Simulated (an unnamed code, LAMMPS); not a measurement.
# How settings change the result for amorphous polythiophene (as short chains C26S6H18) at 400 K (200 atoms), part 2 of 3

One fixed geometry of amorphous polythiophene (as short chains C26S6H18) at 400 K (200 atoms) is solved on a ladder of settings. A setting counts as converged where the r.m.s. difference of forces stays under 1 % of the r.m.s. force.

unnamed code; Kohn-Sham DFT, PBE+D4, PAW (set soft_2), plane waves.

The cell: 104 C, 24 S and 72 H. The network of contacts between molecules at the start is that of the classical potential that made the cell. The density was typed from a rule of thumb and may lie off the real one at this temperature. Sampling is at Γ alone, for a cell whose shortest periodic width is 14 Å.

So far. Step 4 (Functional r2SCAN+D4 (500 eV)): Forces differ from the reference by 114 meV/Å r.m.s., 11 % of their size; the pressure by -1.3 GPa and the gap by +0.098 eV. It took 47 s and 11 cycles; the reference's time can't be set against it, since the two runs asked for unlike analyses.

### Step 5. Support functions low

With localised support functions most steps grow linearly with size, though the diagonalisation grows faster unless the density matrix is cut; this run measures error and cost at this size.

This step: Kohn-Sham DFT, PBE+D4, PAW (set soft_2), localised support functions (low) (unnamed code).

Input file input.yaml:

```yaml
crystal:
  lattice:
    - [13.93957, 0.0, 0.0]
    - [0.0, 13.93957, 0.0]
    - [0.0, 0.0, 13.93957]
  atoms:
    [... the 200 atom lines of step 3 ...]
kpoints:
  mp_grid: { grid: [1, 1, 1] }
hamiltonian:
  xc: pbe
  dispersion: d4
scf:
  occupations: { method: fixed }
  eigensolver: { kind: { support_functions: { accuracy: low } } }
  max_iter: 150
output:
  forces: true
  stress: true
  populations: true
  dos:
    method: { smearing: { sigma: 0.15 } }
    de: 0.1
    projected: { site_lists: { C: [C], H: [H], S: [S] } }
  eigenvalues: true
```

Launch:

```console
$ dft run input.yaml --threads 8 --pin off --max-ram 15872MiB --backend cpu --events-out ev --progress --plain --runs-dir out
```

Numbers of over 12 decimals in the logs are rounded to 6 here.

Log:

```text
Warning: scf.eigensolver.kind.support_functions: disabling space-group detection — the functions' gradient is summed over unrotated k-points, so no spatial operation reduces the k-mesh or symmetrises the density; time reversal is kept, so that k and −k are solved as one point where they differ and the mesh holds both, and exact exchange and, on two spinor components, a DFT+U term hold to it where the run has them: [...]
settings of this run that can trade accuracy for cost: scf.eigensolver.kind.support_functions; scf.eigensolver.kind.support_functions.accuracy: low [...]
[...]
Crystal: 200 atoms, lattice volume = 2708.620 Å³
Basis set: ecut = 420 eV, 52923 PW (Γ), exchange–correlation on 192×192×192 points (8 copies of the dense FFT grid, shifted against one another)
Bands: 380, of which v1, the nominal top of the filled ones, is band 316 counted from 1 (315 counted from 0)
Symmetry: 1 space group operations
k-points: 1
[...]
SCF iter   1: F=—  HF=-48938.598330 eV  |F-HF|=—  |Δ(HF+E_count)|=         —  Δρ=1.09e-1  dr2=4.58e2  ethr=1.00e-1
[...]
SCF iter  11: F=—  HF=-48886.063988 eV  |F-HF|=—  |Δ(HF+E_count)|=   3.07e-3  Δρ=2.43e-5  dr2=4.58e-5  ethr=2.54e-8  κ⁻¹=1.9e-5(r=7)
SCF iter  12: F=-48886.066324 eV  HF=-48886.066327 eV  |F-HF|=3.39e-6  |Δ(HF+E_count)|=   2.34e-3  Δρ=1.22e-5  dr2=1.32e-5  ethr=7.25e-9
SCF 1 converged in 12 iterations: F = -48886.091758 eV  dr2 = 1.32e-5
[...]
output.dos: on the support functions the solved levels are converged up to 3.728 eV from the Fermi level, so that the curves end at 2.852 eV, below the run's highest bands: a larger scf.n_extra_bands or scf.max_iter (beside forces or a stress its default or more) can extend them
SCF converged after 12 iterations
Stability not checked: this state was not tested for a lower state beside it, because the mixer in use, unlike msr1, does not test its closes by its own steps (another_mixer; see scf.mixing.algorithm and scf.lower_state_search)
Free energy (F): -48886.091758 eV
[...]
Internal energy: -48886.091758 eV  (E = F + TS)
E sigma→0 (E₀):  -48886.091758 eV
Fermi energy:    1.736928 eV
[...]
Σ components = -48886.091758   (vs F -48886.091758, Δ=0.00e0)
--- Forces (eV/Å), atoms counted from 1 ---
  atom   1  C      1.71921484     0.03281636    -2.24759588
  atom   2  C     -2.29860254    -0.72684310    -0.00912489
  atom   3  C      0.31630501     1.86398129     0.47451185
  atom   4  C      0.15781238    -3.10472371     0.63264829
[...]
atom 200  H     -0.70093391     1.40842680    -0.21309960
  max |Σ_I F_I| component: 4.52e-3 eV/Å
--- Stress (GPa, compression-positive) ---
        2.135086       0.759120       0.121043
        0.759119       0.887017      -0.800465
        0.121046      -0.800467       1.035424
  P = ⅓ Tr σ = 1.3525 GPa (13.525 kbar)
--- Band table (eV) ---
[...]
--- Löwdin populations: 200 sites ---
  site symbol       q [e]
     0      C      4.4479
     1      C      4.0876
     2      C      4.1840
[...]
199      H      0.8087
  spilling = 0.012735 (of n_electrons = 632.000000)
[...]
```

It took 62 s on 8 threads of Intel Xeon Platinum 8488C (Sapphire Rapids), shared host; peak memory 4.1 GiB; 7.9 min of CPU time.

The program notes that the band table was not solved further than the SCF left it and it switched symmetry off.

Keys that differ from the reference: support_functions.accuracy = "low" and scf.max_iter = 150.

Forces differ from the reference by 4.2 meV/Å r.m.s., 0.39 % of their size, within a tolerance of 1 %; the energy by -3.1 meV/atom. It took 62 s and 12 cycles; the reference's time can't be set against it, since the two runs asked for unlike analyses.

### Step 6. Functional revPBE+D4

This functional strengthens the gradient correction of exchange, which tends to weaken binding against PBE. Besides, the parameters of the dispersion term change with the functional.

This step: Kohn-Sham DFT, revPBE+D4, PAW (set soft_2), plane waves (unnamed code).

Changes to input.yaml since step 5:

```diff
@@ -10,3 +10,3 @@
 hamiltonian:
-  xc: pbe
+  xc: revpbe
   dispersion: d4
@@ -14,4 +14,2 @@
   occupations: { method: fixed }
-  eigensolver: { kind: { support_functions: { accuracy: low } } }
-  max_iter: 150
 output:
```

Log:

```text
[...]
Crystal: 200 atoms, lattice volume = 2708.620 Å³
Basis set: ecut = 420 eV, 52923 PW (Γ), exchange–correlation on 192×192×192 points (8 copies of the dense FFT grid, shifted against one another)
Bands: 516, of which v1, the nominal top of the filled ones, is band 316 counted from 1 (315 counted from 0)
Symmetry: 1 space group operations
[...]
k-points: 1
[...]
SCF iter   1: F=—  HF=-49075.164375 eV  |F-HF|=—  |Δ(HF+E_count)|=         —  Δρ=6.96e-3  dr2=2.41e0  ethr=1.77e-3  ⟨swp⟩=5.0  Hψ=1871  notcnv=0  defer=197
[...]
SCF iter  10: F=—  HF=-49074.693894 eV  |F-HF|=—  |Δ(HF+E_count)|=   1.35e-7  Δρ=1.58e-6  dr2=1.05e-7  ethr=1.34e-10  ⟨swp⟩=2.0  Hψ=615  notcnv=0  defer=192
SCF iter  11: F=-49074.693894 eV  HF=-49074.693894 eV  |F-HF|=9.59e-9  |Δ(HF+E_count)|=   2.93e-8  Δρ=7.12e-7  dr2=2.32e-8  ethr=1.58e-11  ⟨swp⟩=16.0  Hψ=3670  notcnv=0
SCF 1 converged in 11 iterations: F = -49074.693894 eV  dr2 = 2.32e-8
[...]
SCF converged after 11 iterations
Free energy (F): -49074.693894 eV
[...]
Internal energy: -49074.693894 eV  (E = F + TS)
E sigma→0 (E₀):  -49074.693894 eV
Fermi energy:    1.842522 eV
[...]
Σ components = -49074.693894   (vs F -49074.693894, Δ=0.00e0)
--- Forces (eV/Å), atoms counted from 1 ---
  atom   1  C      1.84275451    -0.03588323    -2.23313317
  atom   2  C     -2.30966274    -0.70824205    -0.01862084
  atom   3  C      0.26675336     1.69401733     0.52805604
  atom   4  C     -0.00837294    -3.11745631     0.69779589
[...]
atom 200  H     -0.70625737     1.42815720    -0.21307213
  max |Σ_I F_I| component: 3.18e-5 eV/Å
--- Stress (GPa, compression-positive) ---
        2.467091       0.908919       0.220567
        0.908920       1.142560      -0.973025
        0.220567      -0.973025       1.160779
  P = ⅓ Tr σ = 1.5901 GPa (15.901 kbar)
--- Band table (eV) ---
[...]
--- Löwdin populations: 200 sites ---
  site symbol       q [e]
     0      C      4.4366
     1      C      4.0880
     2      C      4.1803
[...]
199      H      0.8099
  spilling = 0.013077 (of n_electrons = 632.000000)
```

Run time: 20 s. Hardware: 8 threads; peak memory 3.8 GiB; 2.4 min of CPU time.

Forces differ from the reference by 65 meV/Å r.m.s., 6.0 % of their size; the pressure by +0.22 GPa and the gap by +0.012 eV.

### Step 7. Support functions high

With localised support functions most steps grow linearly with size, though the diagonalisation grows faster unless the density matrix is cut; this run measures error and cost at this size.

This step: Kohn-Sham DFT, PBE+D4, PAW (set soft_2), localised support functions (high) (unnamed code).

input.yaml, the sections that differ from step 6:

```yaml
hamiltonian:
  xc: pbe
  dispersion: d4
scf:
  occupations: { method: fixed }
  eigensolver: { kind: { support_functions: { accuracy: high } } }
  max_iter: 150
output:
  forces: true
  stress: true
  populations: true
  dos:
    method: { smearing: { sigma: 0.08 } }
    de: 0.1
    projected: { site_lists: { C: [C], H: [H], S: [S] } }
  eigenvalues: true
# crystal, kpoints: as in step 6
```

Log:

```text
[...]
Crystal: 200 atoms, lattice volume = 2708.620 Å³
Basis set: ecut = 420 eV, 52923 PW (Γ), exchange–correlation on 240×240×240 points (8 copies of the dense FFT grid, shifted against one another)
Bands: 380, of which v1, the nominal top of the filled ones, is band 316 counted from 1 (315 counted from 0)
Symmetry: 1 space group operations
k-points: 1
[...]
SCF iter   1: F=—  HF=-48939.110325 eV  |F-HF|=—  |Δ(HF+E_count)|=         —  Δρ=1.09e-1  dr2=4.62e2  ethr=1.00e-1
[...]
SCF iter  17: F=—  HF=-48886.094806 eV  |F-HF|=—  |Δ(HF+E_count)|=   4.68e-4  Δρ=7.46e-7  dr2=2.40e-8  ethr=9.48e-12  κ⁻¹=5.8e-5(r=7)
SCF iter  18: F=-48886.095087 eV  HF=-48886.095087 eV  |F-HF|=1.11e-9  |Δ(HF+E_count)|=   2.81e-4  Δρ=3.22e-7  dr2=6.11e-9  ethr=3.80e-12
SCF 1 converged in 18 iterations: F = -48886.098043 eV  dr2 = 6.11e-9
[...]
SCF converged after 18 iterations
[...]
Free energy (F): -48886.098043 eV
[...]
Internal energy: -48886.098043 eV  (E = F + TS)
E sigma→0 (E₀):  -48886.098043 eV
Fermi energy:    1.736762 eV
[...]
Σ components = -48886.098043   (vs F -48886.098043, Δ=0.00e0)
--- Forces (eV/Å), atoms counted from 1 ---
  atom   1  C      1.71874237     0.03257671    -2.24765300
  atom   2  C     -2.29765697    -0.72675965    -0.00915338
  atom   3  C      0.31535641     1.86434390     0.47426814
  atom   4  C      0.15753745    -3.10523007     0.63344739
[...]
atom 200  H     -0.70108580     1.40833788    -0.21302969
  max |Σ_I F_I| component: 1.19e-4 eV/Å
--- Stress (GPa, compression-positive) ---
        2.132619       0.760270       0.121860
        0.760271       0.884491      -0.801776
        0.121861      -0.801775       1.032308
  P = ⅓ Tr σ = 1.3498 GPa (13.498 kbar)
--- Band table (eV) ---
[...]
--- Löwdin populations: 200 sites ---
  site symbol       q [e]
     0      C      4.4479
     1      C      4.0876
     2      C      4.1840
[...]
199      H      0.8087
  spilling = 0.012735 (of n_electrons = 632.000000)
[...]
```

It took 3.2 min on 8 threads; peak memory 9.7 GiB.

Keys that differ from the reference: support_functions.accuracy = "high" and scf.max_iter = 150.

Forces differ from the reference by 4.1 meV/Å r.m.s., 0.38 % of their size, within a tolerance of 1 %; the energy by -3.1 meV/atom. It took 3.2 min and 18 cycles; the reference's time can't be set against it, since the two runs asked for unlike analyses.

### Step 8. Dispersion D3(BJ)

One dispersion term is swapped for another; the reference holds D4. Such a term doesn't depend on the density, so the levels stay.

This step: Kohn-Sham DFT, PBE+D3(BJ), PAW (set soft_2), plane waves (unnamed code).

input.yaml, the sections that differ from step 7:

```yaml
hamiltonian:
  xc: pbe
  dispersion: d3bj
scf:
  occupations: { method: fixed }
output:
  forces: true
  stress: true
  populations: true
  dos:
    method: { smearing: { sigma: 0.1 } }
    de: 0.1
    projected: { site_lists: { C: [C], H: [H], S: [S] } }
  eigenvalues: true
# crystal, kpoints: as in step 7
```

Log:

```text
[...]
Crystal: 200 atoms, lattice volume = 2708.620 Å³
Basis set: ecut = 420 eV, 52923 PW (Γ), exchange–correlation on 192×192×192 points (8 copies of the dense FFT grid, shifted against one another)
Bands: 516, of which v1, the nominal top of the filled ones, is band 316 counted from 1 (315 counted from 0)
Symmetry: 1 space group operations
[...]
k-points: 1
[...]
SCF iter   1: F=—  HF=-48885.304895 eV  |F-HF|=—  |Δ(HF+E_count)|=         —  Δρ=6.80e-3  dr2=2.50e0  ethr=1.77e-3  ⟨swp⟩=5.0  Hψ=1871  notcnv=0  defer=197
[...]
SCF iter  10: F=—  HF=-48884.705196 eV  |F-HF|=—  |Δ(HF+E_count)|=   6.73e-8  Δρ=1.64e-6  dr2=1.19e-7  ethr=1.39e-10  ⟨swp⟩=2.0  Hψ=615  notcnv=0  defer=192
SCF iter  11: F=-48884.705196 eV  HF=-48884.705196 eV  |F-HF|=1.26e-8  |Δ(HF+E_count)|=   7.71e-9  Δρ=7.21e-7  dr2=2.43e-8  ethr=1.58e-11  ⟨swp⟩=16.0  Hψ=3667  notcnv=0
SCF 1 converged in 11 iterations: F = -48884.705196 eV  dr2 = 2.43e-8
[...]
SCF converged after 11 iterations
Free energy (F): -48884.705196 eV
[...]
Internal energy: -48884.705196 eV  (E = F + TS)
E sigma→0 (E₀):  -48884.705196 eV
Fermi energy:    1.737369 eV
[...]
Σ components = -48884.705196   (vs F -48884.705196, Δ=0.00e0)
--- Forces (eV/Å), atoms counted from 1 ---
  atom   1  C      1.72237092     0.03020072    -2.25169186
  atom   2  C     -2.27315879    -0.74204544    -0.01065070
  atom   3  C      0.29152995     1.80507781     0.49184523
  atom   4  C      0.10701931    -3.13077180     0.65284353
[...]
atom 200  H     -0.69758900     1.40259553    -0.20897314
  max |Σ_I F_I| component: 2.66e-5 eV/Å
--- Stress (GPa, compression-positive) ---
        2.451538       0.813952       0.164164
        0.813953       1.151421      -0.888864
        0.164164      -0.888864       1.266985
  P = ⅓ Tr σ = 1.6233 GPa (16.233 kbar)
--- Band table (eV) ---
[...]
--- Löwdin populations: 200 sites ---
  site symbol       q [e]
     0      C      4.4481
     1      C      4.0876
     2      C      4.1841
[...]
199      H      0.8086
  spilling = 0.012738 (of n_electrons = 632.000000)
```

Elapsed: 19 s, on 8 threads; peak memory 3.8 GiB.

Forces differ from the reference by 27 meV/Å r.m.s., 2.5 % of their size; the pressure by +0.26 GPa.

### Step 9. Cutoff 250 eV

A lower cutoff means fewer plane waves; the question is what that does to the forces. It goes from 420 to 250 eV.

This step: Kohn-Sham DFT, PBE+D4, PAW (set soft_2), plane waves (unnamed code).

input.yaml, the sections that differ from step 8:

```yaml
hamiltonian:
  xc: pbe
  dispersion: d4
output:
  forces: true
  stress: true
  populations: true
  dos:
    method: { smearing: { sigma: 0.15 } }
    de: 0.1
    projected: { site_lists: { C: [C], H: [H], S: [S] } }
  eigenvalues: true
basis:
  ecutwfc: "250 eV"
# crystal, kpoints, scf: as in step 8
```

Log:

```text
Warning: basis.ecutwfc = 250 eV is below the records' recommended 420 eV, and the density's cutoff is lower with it unless basis.ecutrho_ratio is high enough to keep the records' density cutoff: compare with a run at a higher cutoff
[...]
Crystal: 200 atoms, lattice volume = 2708.620 Å³
Basis set: ecut = 250 eV, 24207 PW (Γ), exchange–correlation on 144×144×144 points (8 copies of the dense FFT grid, shifted against one another)
Bands: 516, of which v1, the nominal top of the filled ones, is band 316 counted from 1 (315 counted from 0)
Symmetry: 1 space group operations
[...]
k-points: 1
[...]
SCF iter   1: F=—  HF=-48823.440181 eV  |F-HF|=—  |Δ(HF+E_count)|=         —  Δρ=1.66e-2  dr2=2.76e0  ethr=1.77e-3  ⟨swp⟩=5.0  Hψ=1852  notcnv=0  defer=197
[...]
SCF iter  11: F=-48823.553321 eV  HF=-48823.553321 eV  |F-HF|=2.92e-9  |Δ(HF+E_count)|=   6.33e-9  Δρ=6.83e-7  dr2=2.26e-8  ethr=1.58e-11  ⟨swp⟩=17.0  Hψ=3494  notcnv=0
SCF 1 converged in 11 iterations: F = -48823.553321 eV  dr2 = 2.26e-8
[...]
SCF converged after 11 iterations
Free energy (F): -48823.553321 eV
[...]
Internal energy: -48823.553321 eV  (E = F + TS)
E sigma→0 (E₀):  -48823.553321 eV
Fermi energy:    1.786799 eV
[...]
--- Forces (eV/Å), atoms counted from 1 ---
  atom   1  C      2.05652201    -0.21000342    -2.05820874
  atom   2  C     -2.10411842    -0.43574293    -0.19305290
  atom   3  C      0.00135541     1.27006738     0.62301138
  atom   4  C     -0.42135939    -3.13371320     0.81965491
  atom   5  C      0.58204564     1.87752250    -0.47872076
  atom   6  S      1.03841628     1.14740456    -0.40489400
  atom   7  C      0.20688590     1.68770200     0.36006307
  atom   8  C      1.16905100     0.46356610    -1.22901952
  atom   9  C     -0.31476940    -0.65735487    -0.31218013
  atom  10  C      0.51603580    -0.57680608     1.71684709
  atom  11  S      1.81630302    -2.33116830    -0.70922883
  atom  12  C     -0.11397446     1.67015955    -0.72901217
  atom  13  C      0.16671762     0.31008034    -0.56965696
  atom  14  C     -0.88462794     0.91132469    -0.86052556
[...]
atom 199  H     -1.07777660    -0.32298865    -1.05377482
  atom 200  H     -0.62802066     1.16264719    -0.14190680
  max |Σ_I F_I| component: 7.16e-5 eV/Å
--- Stress (GPa, compression-positive) ---
        5.084774       1.446772       0.568423
        1.446772       3.384777      -1.551022
        0.568423      -1.551021       2.974276
  P = ⅓ Tr σ = 3.8146 GPa (38.146 kbar)
--- Band table (eV) ---
[...]
--- Löwdin populations: 200 sites ---
  site symbol       q [e]
     0      C      4.4508
     1      C      4.0861
     2      C      4.1855
[...]
199      H      0.8075
  spilling = 0.012775 (of n_electrons = 632.000000)
```

It took 11 s on 8 threads; peak memory 2 GiB.

The program notes that the cutoff lies under the one recommended for these potentials.

Forces differ from the reference by 244 meV/Å r.m.s., 23 % of their size, far over a tolerance of 1 %; the energy by +310 meV/atom and the pressure by +2.4 GPa. The setting is coarser than the default on purpose.

### Step 10. A run with a doubtful setting

A doubtful change is made on purpose, to see how the program answers.

This step: Kohn-Sham DFT, PBE+D4, PAW (set soft_2), localised support functions (low), truncated density matrix (unnamed code).

input.yaml, the sections that differ from step 9:

```yaml
scf:
  occupations: { method: fixed }
  eigensolver:
    kind:
      support_functions: { accuracy: low, density_matrix: { truncated: {} } }
  max_iter: 50
output:
  forces: true
  eigenvalues: true
  populations: true
# crystal, kpoints, hamiltonian: as in step 9
# basis: removed
```

Log:

```text
Error: 2 input errors — fix all and re-run
  1. scf.eigensolver.kind.support_functions.density_matrix.truncated with output.eigenvalues: true / output.band_residual_tolerance — output.eigenvalues: true solves for levels over bands that are not computed with a truncated density matrix; leave output.eigenvalues out, or use density_matrix: full
  2. scf.eigensolver.kind.support_functions.density_matrix.truncated with output.populations / output.dos.projected / output.hubbard — populations and occupation matrices are of bands that are not computed with a truncated density matrix; use density_matrix: full
```

Elapsed: 0.03 s, on 8 threads; peak memory 0.044 GiB.

The run ended with an error.

The program's message: “Error: 2 input errors — fix all and re-run”

The fault in the input: levels asked of a truncated density matrix (support_functions.accuracy = "low" and support_functions.density_matrix.truncated = {}). The fix is to ask for no levels or populations, or keep the full density matrix.

[end of part 2 of 3]

[Logs are printed without paths, hosts, clocks, repeated set-up lines and the standing remarks that a program may print on its own settings, such as how far it seeks lower states.]

[Hosts, paths, dates, database ids (printed as entryN), source tags and the programs' standing remarks are cut or masked in the printed files.]
